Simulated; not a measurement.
# h-BN/fluorographene heterobilayer (74 atoms): taking the cell apart, part 3 of 3

Aim: the interaction energy between the two parts of h-BN/fluorographene heterobilayer (74 atoms) and its distance dependence.

Kohn-Sham DFT, LDA, PAW (set soft_2), plane waves.

So far. Step 6 (The upper part alone): The whole (-31699.110 eV) less the lower (-6841.762 eV) and the upper part (-24856.938 eV) leaves -0.410 eV. Step 7 (Upper part moved by +0.3 Å): Upper part moved by +0.3 Å: the energy stands 0.0734 eV above that of the reference.

## 8. Upper part moved by -0.3 Å

Another point of the curve.

Input and log are left out; they have the form of those shown for this kind of step.

Run time: 85 s. Hardware: 4 threads of Arm Neoverse V1, shared host; peak memory 6.5 GiB; 5.6 min of CPU time.

Upper part moved by -0.3 Å: the energy stands 0.262 eV above that of the reference.

## 9. Upper part moved by +0.8 Å

Another point of the curve.

input.yaml

```yaml
crystal:
  lattice:
    - [9.0175, 0.0, 0.0]
    - [-4.50875, 7.80938, 0.0]
    - [0.0, 0.0, 22.15]
  atoms:
    - { symbol: B, position: [0.25643, 0.89773, 0.36093] }
    - { symbol: "N", position: [0.20513, 0.71823, 0.36095] }
    - { symbol: B, position: [0.33332, 0.66694, 0.36093] }
    - { symbol: "N", position: [0.28204, 0.48746, 0.36093] }
    - { symbol: B, position: [0.56409, 0.97461, 0.36088] }
    - { symbol: "N", position: [0.51282, 0.79514, 0.36096] }
    [... 62 atom lines left out ...]
    - { symbol: F, position: [0.34713, 0.68033, 0.52976] }
    - { symbol: F, position: [0.34701, 0.51361, 0.67399] }
    - { symbol: C, position: [0.34708, 0.18026, 0.59084] }
    - { symbol: C, position: [0.34706, 0.0136, 0.61296] }
    - { symbol: F, position: [0.34714, 0.18039, 0.52977] }
    - { symbol: F, position: [0.34702, 0.01355, 0.67399] }
kpoints:
  mp_grid: { grid: [3, 3, 1] }
hamiltonian:
  xc: lda
scf:
  occupations: { method: fermi_dirac, width: 0.05 }
output:
  forces: true
  eigenvalues: true
```

Command:

```
> dft run input.yaml --threads 4 --pin off --max-ram 15872MiB --backend cpu --events-out ev --progress --plain --runs-dir out
```

Numbers of over 12 decimals in the logs are rounded to 6 here.

Log:

```text
[...]
Crystal: 74 atoms, lattice volume = 1559.827 Å³
Basis set: ecut = 420 eV, 30387 PW (Γ)
Bands: 258, of which v1, the nominal top of the filled ones, is band 184 counted from 1 (183 counted from 0)
Symmetry: 1 space group operations
[...]
k-points: 5 of 9 (time reversal used)
[...]
SCF iter   1: F=—  HF=-31699.048819 eV  |F-HF|=—  |Δ(HF+E_count)|=         —  Δρ=7.93e-3  dr2=6.95e-1  ethr=1.77e-3  ⟨swp⟩=7.8  Hψ=5840  notcnv=0  defer=289
[...]
SCF iter   8: F=-31698.850875 eV  HF=-31698.850875 eV  |F-HF|=5.71e-8  |Δ(HF+E_count)|=   1.04e-6  Δρ=2.24e-6  dr2=7.53e-8  ethr=2.72e-11  ⟨swp⟩=15.6  Hψ=6130  notcnv=0
SCF 1 converged in 8 iterations: F = -31698.850875 eV  dr2 = 7.53e-8
[...]
SCF converged after 8 iterations
Free energy (F): -31698.850875 eV
[...]
Internal energy: -31698.850874 eV  (E = F + TS)
E sigma→0 (E₀):  -31698.850874 eV
Entropy (-TS):   -0.000001 eV (-0.000 meV/atom)
Fermi energy:    -0.560758 eV
[...]
Σ components = -31698.850875   (vs F -31698.850875, Δ=0.00e0)
--- Forces (eV/Å), atoms counted from 1 ---
  atom   1  B     -0.00855445    -0.00198231     0.01821895
  atom   2  N     -0.00198403     0.00154027    -0.00088751
  atom   3  B      0.00338189     0.00139333     0.02113190
  atom   4  N     -0.00338493    -0.00279973     0.00099152
[...]
atom  74  F     -0.00161675     0.00144586     0.00326818
  max |Σ_I F_I| component: 1.58e-2 eV/Å
--- Band table (eV; the first three rows and the last of 5) ---
[...]
```

Wall time 81 s (4 threads of Arm Neoverse V1, shared host); peak memory 6.5 GiB; 5.3 min of CPU time.

Upper part moved by +0.8 Å: the energy stands 0.259 eV above that of the reference.

## 10. Upper part moved by +1.6 Å

Another point of the curve.

input.yaml: that of step 9 with these lines changed.

```diff
@@ -13,8 +13,8 @@
     [... 62 atom lines left out ...]
-    - { symbol: F, position: [0.34713, 0.68033, 0.52976] }
-    - { symbol: F, position: [0.34701, 0.51361, 0.67399] }
-    - { symbol: C, position: [0.34708, 0.18026, 0.59084] }
-    - { symbol: C, position: [0.34706, 0.0136, 0.61296] }
-    - { symbol: F, position: [0.34714, 0.18039, 0.52977] }
-    - { symbol: F, position: [0.34702, 0.01355, 0.67399] }
+    - { symbol: F, position: [0.34713, 0.68033, 0.56587] }
+    - { symbol: F, position: [0.34701, 0.51361, 0.7101] }
+    - { symbol: C, position: [0.34708, 0.18026, 0.62695] }
+    - { symbol: C, position: [0.34706, 0.0136, 0.64907] }
+    - { symbol: F, position: [0.34714, 0.18039, 0.56588] }
+    - { symbol: F, position: [0.34702, 0.01355, 0.7101] }
 kpoints:
```

Log:

```text
[...]
Crystal: 74 atoms, lattice volume = 1559.827 Å³
Basis set: ecut = 420 eV, 30387 PW (Γ)
Bands: 258, of which v1, the nominal top of the filled ones, is band 184 counted from 1 (183 counted from 0)
Symmetry: 1 space group operations
[...]
k-points: 5 of 9 (time reversal used)
[...]
SCF iter   1: F=—  HF=-31698.860851 eV  |F-HF|=—  |Δ(HF+E_count)|=         —  Δρ=7.69e-3  dr2=5.94e-1  ethr=1.77e-3  ⟨swp⟩=7.8  Hψ=5901  notcnv=0  defer=290
[...]
SCF iter   8: F=-31698.727908 eV  HF=-31698.727908 eV  |F-HF|=3.27e-8  |Δ(HF+E_count)|=   3.54e-7  Δρ=1.82e-6  dr2=4.77e-8  ethr=2.72e-11  ⟨swp⟩=16.8  Hψ=5621  notcnv=0
SCF 1 converged in 8 iterations: F = -31698.727908 eV  dr2 = 4.77e-8
[...]
SCF converged after 8 iterations
Free energy (F): -31698.727908 eV
[...]
Internal energy: -31698.727907 eV  (E = F + TS)
E sigma→0 (E₀):  -31698.727907 eV
Entropy (-TS):   -0.000001 eV (-0.000 meV/atom)
Fermi energy:    -0.557300 eV
[...]
Σ components = -31698.727908   (vs F -31698.727908, Δ=0.00e0)
--- Forces (eV/Å), atoms counted from 1 ---
  atom   1  B     -0.00864585    -0.00197647     0.00480560
  atom   2  N     -0.00190191     0.00145948    -0.00442739
  atom   3  B      0.00340387     0.00139712     0.00774170
  atom   4  N     -0.00338245    -0.00258224    -0.00252128
[...]
atom  74  F     -0.00169773     0.00156334     0.00188792
  max |Σ_I F_I| component: 3.78e-4 eV/Å
--- Band table (eV; the first three rows and the last of 5) ---
[...]
```

Run time: 78 s. Hardware: 4 threads; peak memory 6.5 GiB.

Upper part moved by +1.6 Å: the energy stands 0.382 eV above that of the reference.

## 11. Interaction energy

Whole cell less its two parts, each frozen at the geometry of the whole and solved in the same cell with the same functional, so that energy zeros cancel. The upper part is 'layer 2' and the lower part 'layer 1'. The nearest atoms of the two parts stand 2.94 Å apart. The face is 70.42 Å².

| functional | interaction energy (eV) | of it, the added dispersion term (eV) | per area (meV/Å²) | per area (J/m²) | per atom of the upper part (meV) |
| --- | --- | --- | --- | --- | --- |
| LDA | -0.410 | - | -5.8 | -0.09 | -8.5 |

## 12. Energy against separation

The upper part is moved rigidly along the normal from its place in the reference.

| shift (Å) | energy change (eV) | per area (meV/Å²) | share of the binding lost (%) | gap (eV) |
| --- | --- | --- | --- | --- |
| -0.3 | 0.262 | 3.72 | - | 1.20 |
| +0.0 | 0.000 | 0.00 | - | 1.28 |
| +0.3 | 0.073 | 1.04 | 18 | 1.32 |
| +0.8 | 0.259 | 3.68 | 63 | 1.33 |
| +1.6 | 0.382 | 5.42 | 93 | 1.33 |

## 13. Levels of whole and parts

| cell | gap (eV) | vacuum level at the upper face, over the highest filled level, or over E_F where no gap is given (eV) | moment (μB) |
| --- | --- | --- | --- |
| whole | 1.28 | 6.07 | no spin |
| lower part | 4.57 | 6.11 | no spin |
| upper part | 3.10 | 7.87 | no spin |

## 14. What came out

The parts bind with 5.8 meV/Å² (0.410 eV for the cell) at the level LDA. LDA holds no long-range dispersion, so what binding it gives comes from the overlap of the layers' densities and dies out faster with distance than real dispersion. The curvature over ±0.3 Å is 0.85×10²⁰ N/m³, and the energy rises faster on the near side. At +1.6 Å, 93 % of the binding is lost. On the run's k-points the gap of the whole, 1.28 eV, lies 1.8 eV under the smaller of the parts', as staggered bands of the two parts or hybridisation would give.

**Limits.** The parts are frozen, so the energy of their deformation isn't counted. No correction is made for dipoles across the vacuum, and the parts also feel their periodic images through it. The reference functional has no dispersion term, which matters for the binding between molecules or layers, where LDA binds through overlap of densities alone.

The DFT runs together took 15 min of wall time.

[Logs are printed without paths, hosts, clocks, repeated set-up lines and the standing remarks that a program may print on its own settings, such as how far it seeks lower states.]

[Hosts, paths, dates, database ids (printed as entryN), source tags and the programs' standing remarks are cut or masked in the printed files.]
